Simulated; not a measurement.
## Al(111) / 3.5 Å vacuum / Pd(111): current against voltage

Do two unlike metals across vacuum rectify? Test case: Al(111) / 3.5 Å vacuum / Pd(111).

Calculated with an electronic-structure code; plane-wave DFT, PBE, PAW files; density and current solved under bias between two reservoirs (Landauer), atoms on ideal sites; PAW set soft_1.

**1. The structure**

The cell holds 23 atoms: 11 Al and 12 Pd. Cell: a = 2.862 Å, b = 2.862 Å, c = 63.682 Å, α = 90.0°, β = 90.0°, γ = 120.0°. It derives from Al and Pd. Regions: left lead, 11 atoms (11 Al); right lead, 12 atoms (12 Pd). Vacuum lies along c.

**2. The bias sweep**

The density is solved on a 8×8 mesh with one point along the slab's normal, since vacuum closes the cell; the transmission takes a finer 18×18 mesh, because tunnelling weighs small parts of the zone. The current is taken at 300 K, and the energy step of 0.036 eV resolves that Fermi function; the density is filled with the wider smearing of 0.1 eV, which the coarser mesh needs. The outer part of each lead acts as a reservoir. Both signs of the bias are run because the two electrodes differ.

Contents of input.yaml:

```yaml
crystal:
  lattice:
    - [2.862347037, 0.0, 0.0]
    - [-1.4311735185, 2.4788652485, 0.0]
    - [0.0, 0.0, 63.6817019572]
  atoms:
    - { symbol: Al, position: [0.0, 0.0, 0.1099216853] }
    - { symbol: Al, position: [0.3333333333, 0.6666666667, 0.1466213415] }
    - { symbol: Al, position: [0.6666666667, 0.3333333333, 0.1833209977] }
    - { symbol: Al, position: [0.0, 0.0, 0.2200206539] }
    - { symbol: Al, position: [0.3333333333, 0.6666666667, 0.2567203101] }
    - { symbol: Al, position: [0.6666666667, 0.3333333333, 0.2934199664] }
    - { symbol: Al, position: [0.0, 0.0, 0.3301196226] }
    - { symbol: Al, position: [0.3333333333, 0.6666666667, 0.3668192788] }
    - { symbol: Al, position: [0.6666666667, 0.3333333333, 0.403518935] }
    - { symbol: Al, position: [0.0, 0.0, 0.4402185912] }
    - { symbol: Al, position: [0.3333333333, 0.6666666667, 0.4769182474] }
    - { symbol: Pd, position: [0.0, 0.0, 0.5318790901] }
    - { symbol: Pd, position: [0.3333333333, 0.6666666667, 0.564442656] }
    - { symbol: Pd, position: [0.6666666667, 0.3333333333, 0.5970062218] }
    - { symbol: Pd, position: [0.0, 0.0, 0.6295697877] }
    - { symbol: Pd, position: [0.3333333333, 0.6666666667, 0.6621333536] }
    - { symbol: Pd, position: [0.6666666667, 0.3333333333, 0.6946969195] }
    - { symbol: Pd, position: [0.0, 0.0, 0.7272604853] }
    - { symbol: Pd, position: [0.3333333333, 0.6666666667, 0.7598240512] }
    - { symbol: Pd, position: [0.6666666667, 0.3333333333, 0.7923876171] }
    - { symbol: Pd, position: [0.0, 0.0, 0.824951183] }
    - { symbol: Pd, position: [0.3333333333, 0.6666666667, 0.8575147489] }
    - { symbol: Pd, position: [0.6666666667, 0.3333333333, 0.8900783147] }
kpoints:
  mp_grid: { grid: [8, 8, 1] }
hamiltonian:
  xc: pbe
  pseudopotentials: { kind: paw, paw: { folder: soft_1 } }
scf:
  occupations: { method: fermi_dirac, width: 0.1 }
  max_iter: 80
output:
  current_voltage:
    leads: [[4, 5], [16, 17]]
    bias: [0.8, -0.8, 1.6, -1.6]
    kmesh: [18, 18]
    de: 0.036
    electrode_ends: [10, 11]
  write_potential: true
  write_density: true
  volumetric_format: npy
  elf: true
```

Command:

```
> dft run input.yaml --threads 4 --pin off --max-ram 15360MiB --backend cpu --events-out ev --progress --plain --runs-dir out
```

Numbers of over 12 decimals in the logs are rounded to 6 here.

Output:

```text
Engine: dft, aarch64-unknown-linux-gnu
Pseudopotentials: kind: paw
Pseudopotential: Al, paw, valence charge 3, recommended cutoff 420 eV (normal), soft_1/Al.paw
Pseudopotential: Pd, paw, valence charge 18, recommended cutoff 420 eV (normal), soft_1/Pd.paw
Functional definition: PBE
  parameter kappa = 0.804
  parameter beta = 0.066725
  exchange = pbe_x(kappa = kappa, mu = beta*pi^2/3)
  correlation = pbe_c(beta = beta)
Crystal: 23 atoms, lattice volume = 451.845 Å³
Basis set: ecut = 420 eV, 8865 PW (Γ)
Bands: 150, of which v1, the nominal top of the filled ones, is band 125 counted from 1 (124 counted from 0)
Symmetry: 6 space group operations
Space group: P3m1 (ITA 156), of the structure as read, at distance tolerance 7.7e-5 Å
k-points: 10 of 64 (time reversal used)
Non-local potential: Al, projectors of the file, l = 0: 2, l = 1: 2, l = 2: 1
Non-local potential: Pd, projectors of the file, l = 0: 2, l = 1: 2, l = 2: 2, l = 3: 1
PAW form: soft (Blöchl's): semilocal exchange-correlation on the pseudo side does not see the compensation charge
PAW one-centre angular grid: Al, 110 points (default); XC on 64 Gauss nodes
PAW one-centre angular grid: Pd, 590 points (default); XC on 64 Gauss nodes
Initial density: superposition of atomic densities (neutral atoms: chi_scale 0, normalization atom)
Initial wavefunctions: pseudopotential atomic-orbital guess
Functional: x = pbe(κ = 0.804, μ = 0.219515), c = pbe(β = 0.066725)
SCF iter   1: F=—  HF=-89634.132685 eV  |F-HF|=—  |Δ(HF+E_count)|=         —  Δρ=2.18e-1  dr2=2.87e4  ethr=3.10e-3  ⟨swp⟩=9.4  Hψ=7183  notcnv=0  defer=6
preconditioner: auto → LDOS  [metal: Δε(μ)=0.019 eV  Ē_g=4.912 eV  σ=0.100 eV  W_gap=0.05  n_scr=50 (ndim 8)  ℏωp=21.6 eV  f_vac=0.169  D(μ)=24.22/eV (n_scr^D=284)  β→1.0]
SCF iter   2: F=—  HF=-89604.749985 eV  |F-HF|=—  |Δ(HF+E_count)|=    2.94e1  Δρ=1.36e-1  dr2=9.48e1  ethr=3.10e-3  ⟨swp⟩=3.9  Hψ=4229  notcnv=0  defer=10
SCF iter   3: F=—  HF=-89586.491800 eV  |F-HF|=—  |Δ(HF+E_count)|=    1.83e1  Δρ=2.85e-2  dr2=1.21e2  ethr=3.10e-3  ⟨swp⟩=3.1  Hψ=3977  notcnv=0  defer=74
SCF iter   4: F=—  HF=-89585.208540 eV  |F-HF|=—  |Δ(HF+E_count)|=    1.28e0  Δρ=8.19e-3  dr2=3.31e0  ethr=3.10e-3  ⟨swp⟩=2.4  Hψ=2602  notcnv=0  defer=54
SCF iter   5: F=—  HF=-89585.227427 eV  |F-HF|=—  |Δ(HF+E_count)|=   1.89e-2  Δρ=2.75e-3  dr2=4.74e-1  ethr=1.33e-3  ⟨swp⟩=1.8  Hψ=1500  notcnv=0  defer=56
SCF iter   6: F=—  HF=-89585.218132 eV  |F-HF|=—  |Δ(HF+E_count)|=   9.30e-3  Δρ=1.31e-3  dr2=5.19e-2  ethr=1.90e-4  ⟨swp⟩=2.0  Hψ=1976  notcnv=0  defer=57
SCF iter   7: F=—  HF=-89585.216132 eV  |F-HF|=—  |Δ(HF+E_count)|=   2.00e-3  Δρ=6.91e-4  dr2=8.06e-3  ethr=2.08e-5  ⟨swp⟩=1.6  Hψ=1773  notcnv=0  defer=57
SCF iter   8: F=—  HF=-89585.215938 eV  |F-HF|=—  |Δ(HF+E_count)|=   1.95e-4  Δρ=2.45e-4  dr2=1.68e-3  ethr=3.24e-6  ⟨swp⟩=1.6  Hψ=1626  notcnv=0  defer=57
SCF iter   9: F=—  HF=-89585.215933 eV  |F-HF|=—  |Δ(HF+E_count)|=   4.59e-6  Δρ=8.29e-5  dr2=1.17e-4  ethr=6.75e-7  ⟨swp⟩=1.4  Hψ=1607  notcnv=0  defer=57
SCF iter  10: F=—  HF=-89585.215924 eV  |F-HF|=—  |Δ(HF+E_count)|=   8.76e-6  Δρ=3.04e-5  dr2=2.86e-5  ethr=4.70e-8  ⟨swp⟩=2.0  Hψ=1977  notcnv=0  defer=57
SCF iter  11: F=—  HF=-89585.216319 eV  |F-HF|=—  |Δ(HF+E_count)|=   3.94e-4  Δρ=1.69e-5  dr2=5.06e-6  ethr=1.15e-8  ⟨swp⟩=2.0  Hψ=1984  notcnv=0  defer=59
SCF iter  12: F=—  HF=-89585.216318 eV  |F-HF|=—  |Δ(HF+E_count)|=   3.51e-7  Δρ=8.53e-6  dr2=1.11e-6  ethr=2.03e-9  ⟨swp⟩=2.0  Hψ=2014  notcnv=0  defer=59
SCF iter  13: F=—  HF=-89585.216318 eV  |F-HF|=—  |Δ(HF+E_count)|=   2.41e-8  Δρ=4.99e-6  dr2=3.80e-7  ethr=4.47e-10  ⟨swp⟩=1.6  Hψ=1613  notcnv=0  defer=59
SCF iter  14: F=-89585.216318 eV  HF=-89585.216318 eV  |F-HF|=1.99e-8  |Δ(HF+E_count)|=   1.23e-8  Δρ=1.16e-6  dr2=1.95e-8  ethr=4.02e-11  ⟨swp⟩=15.0  Hψ=5667  notcnv=0
SCF 1 converged in 14 iterations: F = -89585.216318 eV  dr2 = 1.95e-8
[...]
bias +0 V, iteration  1: dr2 2.75e-1 eV, mean Fermi level 9.9468 eV
bias +0 V, iteration  2: dr2 1.60e-2 eV, mean Fermi level 9.9461 eV
bias +0 V, iteration  3: dr2 3.42e-3 eV, mean Fermi level 9.9487 eV
bias +0 V, iteration  4: dr2 7.25e-4 eV, mean Fermi level 9.9476 eV
bias +0 V, iteration  5: dr2 3.20e-4 eV, mean Fermi level 9.9479 eV
bias +0 V, iteration  6: dr2 5.77e-5 eV, mean Fermi level 9.9479 eV
bias +0 V, iteration  7: dr2 3.13e-6 eV, mean Fermi level 9.9478 eV
bias +0 V, iteration  8: dr2 1.04e-6 eV, mean Fermi level 9.9478 eV
bias +0 V, iteration  9: dr2 1.95e-7 eV, mean Fermi level 9.9478 eV
bias +0 V, iteration 10: dr2 3.32e-8 eV, mean Fermi level 9.9478 eV
bias +0.8 V, iteration  1: dr2 6.35e2 eV, mean Fermi level 10.2019 eV
bias +0.8 V, iteration  2: dr2 1.00e2 eV, mean Fermi level 10.0588 eV
bias +0.8 V, iteration  3: dr2 2.32e0 eV, mean Fermi level 9.9700 eV
bias +0.8 V, iteration  4: dr2 6.21e-2 eV, mean Fermi level 9.9546 eV
[...]
bias -1.6 V, iteration 10: dr2 1.85e-5 eV, mean Fermi level 9.9615 eV
bias -1.6 V, iteration 11: dr2 4.20e-6 eV, mean Fermi level 9.9615 eV
bias -1.6 V, iteration 12: dr2 9.13e-7 eV, mean Fermi level 9.9615 eV
bias -1.6 V, iteration 13: dr2 1.09e-7 eV, mean Fermi level 9.9615 eV
bias -1.6 V, iteration 14: dr2 4.17e-8 eV, mean Fermi level 9.9615 eV
transmission: 112 of 1110 steps passed
transmission: 224 of 1110 steps passed
[...]
transmission: 1110 of 1110 steps passed
WARN: The output density's exchange-correlation potential varies sharply where the density is thin. Do not read a vacuum level from v_tot or v_xc, or from such a field of the output density. On a cell that repeats whose density bears no net charge and no dipole along the vacuum's axis use v_es (v_loc + v_h of the components); under efield.dipole_correction with no amplitude use v_es + v_field, which holds any externa [...]
SCF converged after 14 iterations
Free energy (F): -89585.216318 eV
Harris-Foulkes:  -89585.216318 eV  (|F-HF|=1.99e-8)
Internal energy: -89584.352686 eV  (E = F + TS)
E sigma→0 (E₀):  -89584.784502 eV
Entropy (-TS):   -0.863632 eV (-37.549 meV/atom)
Fermi energy:    9.939846 eV
--- Per-component energies (eV) ---
  E_band       = -3577.901067
  E_kinetic    = 5632.123601
  E_local      = -1842996.437853  (includes V_loc(G=0)·N_el)
  E_nonlocal   = 4559.522831
  E_hartree    = 918403.681523
  E_xc         = -2074.867911
  E_vxc        = -2420.423060  (∫ρ·V_xc dr)
  E_paw        = -50894.876299  (= ΣΔE_a)
  E_vpaw       = -5159.998588  (= ΣTr[D̂ρ^β])
  E_aug_tail   = 0.002770  (compensation charges beyond the density's cutoff)
  E_ewald      = 877786.498654
  E_smearing   = -0.863632  (= −TS)
  E_closure    = -0.000000  (closes the sum)
  Σ components = -89585.216318   (vs F -89585.216318, Δ=0.00e0)
--- Band table (eV; the first three rows and the last of 10) ---
  k-point 0: bands = [... 121 lower, 9.1280, 9.2097, 9.4725, 9.4725, 9.6626, 9.7737, 9.7737, 9.9912, ... 21 higher]
  k-point 1: bands = [... 121 lower, 9.0444, 9.1896, 9.2171, 9.5092, 9.5150, 9.8116, 9.9150, 10.0293, ... 21 higher]
  k-point 2: bands = [... 121 lower, 9.3373, 9.5994, 9.6763, 9.8906, 9.9849, 10.1147, 10.2563, 10.5645, ... 21 higher]
  k-point 9: bands = [... 121 lower, 9.6427, 9.6625, 9.7251, 9.7295, 9.7530, 9.7925, 9.8358, 9.9040, ... 21 higher]
--- Current–voltage curve ---
  leads      : [4, 5] from 7.00 to 30.37 and [16, 17] from 33.87 to 56.68 Å, reservoirs outside 21.87 and 42.17
  electrodes : end at 30.37 and 33.87 Å
  density    : 191 bands, filled at a thermal energy of 1.000e-1 eV; current at 300 K
  bias (V)   current (A)   every other point   every other energy   edges, levels   drop (V)   electrons moved   misfit (meV)   iterations
        +0      0.0000e0            0.0000e0             0.0000e0        0.0000e0     +0.000            0.00e0           51.5   10
      +0.8     2.5261e-5           2.5490e-5            2.5257e-5      4.2799e-10     +0.657           1.47e-2           56.7   10
      -0.8    -3.3643e-5          -3.3578e-5           -3.3626e-5       4.2162e-8     -0.548          -9.39e-3           43.2   11
      +1.6     5.1915e-5           5.2009e-5            5.1916e-5      7.2699e-10     +1.349           3.07e-2           58.6   12
      -1.6    -6.2555e-5          -6.2618e-5           -6.2505e-5       3.6562e-6     -1.116          -1.48e-2           38.9   14
  At 0 V the conductance is 3.5599e-5 S, 5.0172e14 S/m².
```

It took 12 min on 4 threads of Arm Neoverse V1, shared host; peak memory 2.4 GiB; 43 min of CPU time.

In the SCF lines HF is the Harris–Foulkes energy and dr2 the Hartree energy of the density residual, in eV; the loop may stop once dr2 is under the threshold and the program's other checks hold. Hψ counts applications of the Hamiltonian.

Numbers from this step:

* free energy: -89585.2163 eV
* energy at zero smearing: -89584.7845 eV
* Fermi energy: 9.940 eV
* conductance at 0 V: 5.02e14 S/m²
* conductance at 0 V per cell: 0.4595 G₀
* current at 0.8 V: 2.53e-5 A
* voltage drop at 0.8 V: 0.6575 V
* current at -0.8 V: -3.36e-5 A
* voltage drop at -0.8 V: -0.5479 V
* current at 1.6 V: 5.19e-5 A
* voltage drop at 1.6 V: 1.349 V
* current at -1.6 V: -6.26e-5 A
* voltage drop at -1.6 V: -1.116 V
* cell area: 7.095 Å²
* I/V at the lowest positive bias, per cell: 0.4075 G₀

Cell area 7.095 Å². Table of current through one cell, I by bias:

| bias (V) | current through one cell, I (μA) |
| --- | --- |
| -1.60 | -62.6 |
| -0.80 | -33.6 |
| 0.00 | 0 |
| 0.80 | 25.3 |
| 1.60 | 51.9 |

Curves for up to five of the biases; the window between the two Fermi levels is ±V/2. Transmission per spin, zone mean against energy, zero at the mean Fermi level; read off at these points:

| energy (eV) | 0 V | 0.8 V | -0.8 V | 1.6 V | -1.6 V |
| --- | --- | --- | --- | --- | --- |
| -1.080 | - | - | - | 0.533 | 0.445 |
| -1.008 | - | - | - | 0.501 | 0.449 |
| -0.900 | - | - | - | 0.490 | 0.479 |
| -0.828 | - | - | - | 0.468 | 0.531 |
| -0.720 | - | - | - | 0.412 | 0.490 |
| -0.648 | - | 0.571 | 0.625 | 0.378 | 0.554 |
| -0.576 | - | 0.552 | 0.550 | 0.370 | 0.503 |
| -0.468 | - | 0.535 | 0.536 | 0.353 | 0.497 |
| -0.396 | - | 0.484 | 0.614 | 0.374 | 0.507 |
| -0.288 | 0.605 | 0.439 | 0.555 | 0.386 | 0.566 |
| -0.216 | 0.566 | 0.418 | 0.554 | 0.391 | 0.587 |
| -0.144 | 0.557 | 0.400 | 0.615 | 0.407 | 0.570 |
| -0.036 | 0.470 | 0.392 | 0.575 | 0.417 | 0.567 |
| 0.000 | 0.451 | 0.392 | 0.565 | 0.415 | 0.550 |
| 0.036 | 0.446 | 0.385 | 0.561 | 0.422 | 0.546 |
| 0.144 | 0.411 | 0.385 | 0.546 | 0.428 | 0.534 |
| 0.216 | 0.381 | 0.394 | 0.530 | 0.419 | 0.548 |
| 0.288 | 0.388 | 0.400 | 0.461 | 0.437 | 0.508 |
| 0.396 | - | 0.420 | 0.432 | 0.439 | 0.473 |
| 0.468 | - | 0.424 | 0.421 | 0.447 | 0.455 |
| 0.576 | - | 0.433 | 0.408 | 0.461 | 0.419 |
| 0.648 | - | 0.451 | 0.412 | 0.474 | 0.394 |
| 0.720 | - | - | - | 0.482 | 0.407 |
| 0.828 | - | - | - | 0.485 | 0.423 |
| 0.900 | - | - | - | 0.507 | 0.441 |
| 1.008 | - | - | - | 0.510 | 0.440 |
| 1.080 | - | - | - | 0.525 | 0.441 |

Open channels of the leads at 0 V, zone mean against energy, zero at the Fermi level:

| energy (eV) | channels left | channels right |
| --- | --- | --- |
| -0.288 | 1.24 | 2.40 |
| -0.252 | 1.28 | 2.26 |
| -0.216 | 1.28 | 2.22 |
| -0.180 | 1.32 | 2.22 |
| -0.144 | 1.35 | 2.31 |
| -0.108 | 1.32 | 2.26 |
| -0.072 | 1.32 | 2.02 |
| -0.036 | 1.30 | 1.91 |
| 0.000 | 1.34 | 1.70 |
| 0.036 | 1.37 | 1.70 |
| 0.072 | 1.37 | 1.58 |
| 0.108 | 1.37 | 1.47 |
| 0.144 | 1.37 | 1.43 |
| 0.180 | 1.30 | 1.39 |
| 0.216 | 1.37 | 1.19 |
| 0.252 | 1.37 | 1.01 |
| 0.288 | 1.43 | 0.883 |

The Hartree potential energy less that at 0 V, planar mean (0.8 V) oscillates, so the rows of the table below give means over windows of 2.5 Å about each position, cut where the curve ends. Its maxima inside the range that stand out by 2 % of the span (Å: eV): 7.2: 0.409, 30.6: 0.340, 34.9: -0.299, 36.9: -0.327, 39.2: -0.329, 41.1: -0.328, 43.1: -0.330, 45.2: -0.339, 47.4: -0.353, 49.3: -0.364. Its minima: 27.8: 0.301, 33.8: -0.331, 36.1: -0.354, 38.0: -0.358, 40.2: -0.359, 42.1: -0.360, 44.2: -0.363, 46.4: -0.376, 48.5: -0.383, 57.3: -0.393.

The Hartree potential energy less that at 0 V, planar mean by z; means over each step:

| z (Å) | 0.8 V (eV) | -0.8 V (eV) | 1.6 V (eV) | -1.6 V (eV) |
| --- | --- | --- | --- | --- |
| 0.0 | 0.0525 | -0.0797 | 0.104 | -0.114 |
| 2.5 | 0.189 | -0.223 | 0.374 | -0.400 |
| 5.0 | 0.355 | -0.382 | 0.702 | -0.730 |
| 7.5 | 0.406 | -0.415 | 0.802 | -0.802 |
| 10.0 | 0.399 | -0.406 | 0.786 | -0.788 |
| 12.5 | 0.385 | -0.391 | 0.759 | -0.757 |
| 15.0 | 0.365 | -0.358 | 0.721 | -0.697 |
| 17.5 | 0.345 | -0.314 | 0.689 | -0.616 |
| 20.0 | 0.325 | -0.276 | 0.661 | -0.549 |
| 22.5 | 0.315 | -0.249 | 0.653 | -0.506 |
| 25.0 | 0.308 | -0.235 | 0.646 | -0.495 |
| 27.5 | 0.303 | -0.226 | 0.634 | -0.465 |
| 30.0 | 0.317 | -0.248 | 0.641 | -0.499 |
| 32.5 | -0.0930 | 0.0736 | -0.168 | 9.2e-4 |
| 35.0 | -0.325 | 0.270 | -0.671 | 0.345 |
| 37.5 | -0.342 | 0.309 | -0.694 | 0.507 |
| 40.0 | -0.340 | 0.297 | -0.689 | 0.589 |
| 42.5 | -0.342 | 0.300 | -0.696 | 0.615 |
| 45.0 | -0.354 | 0.322 | -0.714 | 0.669 |
| 47.5 | -0.367 | 0.354 | -0.737 | 0.742 |
| 50.0 | -0.376 | 0.370 | -0.752 | 0.777 |
| 52.5 | -0.385 | 0.383 | -0.770 | 0.802 |
| 55.0 | -0.390 | 0.389 | -0.783 | 0.812 |
| 57.5 | -0.384 | 0.381 | -0.767 | 0.798 |
| 60.0 | -0.261 | 0.251 | -0.518 | 0.543 |
| 62.5 | -0.0879 | 0.0689 | -0.175 | 0.181 |

Electrostatic potential energy in the ca plane at fractional y = 0.667, with atoms of Al and Pd within 0.2 Å of it. With pseudopotentials it is smooth inside the atoms' cores, unlike the true potential.

Ten even steps from '0' (-33 eV) to '9' (14 eV), each cell a mean:
```
99876678886568998889999998646899989997557886
99876678886568998889999998645899999997447886
88887788987778987667899999877898657898778998
68988889998889875665799999989984102689889999
57999999999999866996689999999971000389999999
57999999999999866996689999999971000389999999
68998899998889875665799999999984001689999999
88887788987778987667899999878898546898778998
```
Columns run along c (16.0 Å, from fractional 0.38 to 0.63 of the cell; values clipped at the 3rd and 97th percentile), rows up along a (2.9 Å). Atoms in or near the plane, at fractional coordinates: Al at (0.48, 0.33), Pd at (0.56, 0.33).

ELF in the ca plane at fractional y = 0.667, with atoms of Al and Pd within 0.2 Å of it. It is the smooth field of the valence electrons, not physical close to the nuclei.

Ten even steps from '0' (0.11) to '9' (0.71), each cell a mean:
```
65666788887666557999620001344211111112442113
65666788887666557999620001344211111113442113
76778876677887667899730001232111332111331112
68788754346888774126851001111114545311111111
48888642235788871122761001111125324411110000
38887642135788870231761001111125324411110000
68888753346888873015851001111114445311111011
77788876667887677789730001222112343111221111
```
Columns run along c (16.0 Å, from fractional 0.38 to 0.63 of the cell), rows up along a (2.9 Å). Atoms in or near the plane, at fractional coordinates: Al at (0.48, 0.33), Pd at (0.56, 0.33).

Valence density in the ca plane at fractional y = 0.667, with atoms of Al and Pd within 0.2 Å of it. It is the smooth field of the valence electrons, not physical close to the nuclei.

Ten steps, logarithmic in the rise over the least value, from '0' (0 e/Å³) to '9' (15 e/Å³), each cell a mean:
```
11111111111111111111000002444211222123443223
11111111111111111111000002454211221123443223
11111111111111111111000001333222443222332223
11111111111111111111000001122225786422221111
11111110001111110000000000111137998521111111
11111110001111110000000000111137998521111011
11111111111111111001000001122225787421221111
11111111111111111111000001233223454222332122
```
Columns run along c (16.0 Å, from fractional 0.38 to 0.63 of the cell), rows up along a (2.9 Å). Atoms in or near the plane, at fractional coordinates: Al at (0.48, 0.33), Pd at (0.56, 0.33).

The biased cycles converged, and the potential of a lead differs from one period to the next by at most 59 meV, more than the few hundredths of an eV wanted.

By hand: at 1.6 V the transmission averages 0.419 per spin between −V/2 and V/2, so I ≈ G0 T V = 7.748×10⁻⁵ S × 0.419 × 1.6 V = 5.2e-5 A, against 5.2e-5 A from the program's sum.

**3. Differences of the sweep**

This step: plane-wave DFT, PBE, PAW files; density and current solved under bias between two reservoirs (Landauer), differences of the sweep; PAW set soft_1.

dI/dV by differences against bias:

| bias (V) | dI/dV by differences (G0 a cell) |
| --- | --- |
| -1.200 | 0.466 |
| -0.400 | 0.543 |
| 0.400 | 0.408 |
| 1.200 | 0.430 |

Rectification, by row:

| \|V\| (V) | I(+V) / \|I(-V)\| |
| --- | --- |
| 0.8 | 0.7509 |
| 1.6 | 0.8299 |

**4. Results**

```json
{
 "conductance at 0 V": "5.0e14 S/m²",
 "current density at -1.6 V": "-8.82e14 A/m²",
 "current density at -0.8 V": "-4.74e14 A/m²",
 "current density at 0.8 V": "3.56e14 A/m²",
 "current density at 1.6 V": "7.32e14 A/m²",
 "voltage drop at 1.6 V": "1.35 V"
}
```

**Reading.** The junction passes 7.3e14 A/m² at 1.6 V and has a conductance of 5.0e14 S/m² at 0 V. With 0.46 G0 per surface cell the junction passes 34 % of the leads' 1.3 channels, far from deep tunnelling. 84.3 % of the bias falls between the cuts in the two leads at 1.6 V, the rest at the reservoirs. From 0.8 to 1.6 V in size, I/V changes by a factor of 1.0 on the positive branch (near linear) and 0.93 on the negative one (near linear). At ±1.6 V the current is 1.2 times larger when the upper lead has the higher Fermi level, and the half mesh gives the same sense (1.2). The leads' potential fails to repeat by up to 59 meV, more than the few hundredths of an eV wanted. On every other k-point the current differs by up to 0.91 % (at 0.8 V), a sign, though no proof, that the mesh serves. Pd(111) is stretched by 4.1 % in plane to fit Al(111), at its own atomic volume.

[Logs are printed without paths, hosts, clocks, repeated set-up lines and the standing remarks that a program may print on its own settings, such as how far it seeks lower states.]

[Hosts, paths, dates, database ids (printed as entryN), source tags and the programs' standing remarks are cut or masked in the printed files.]
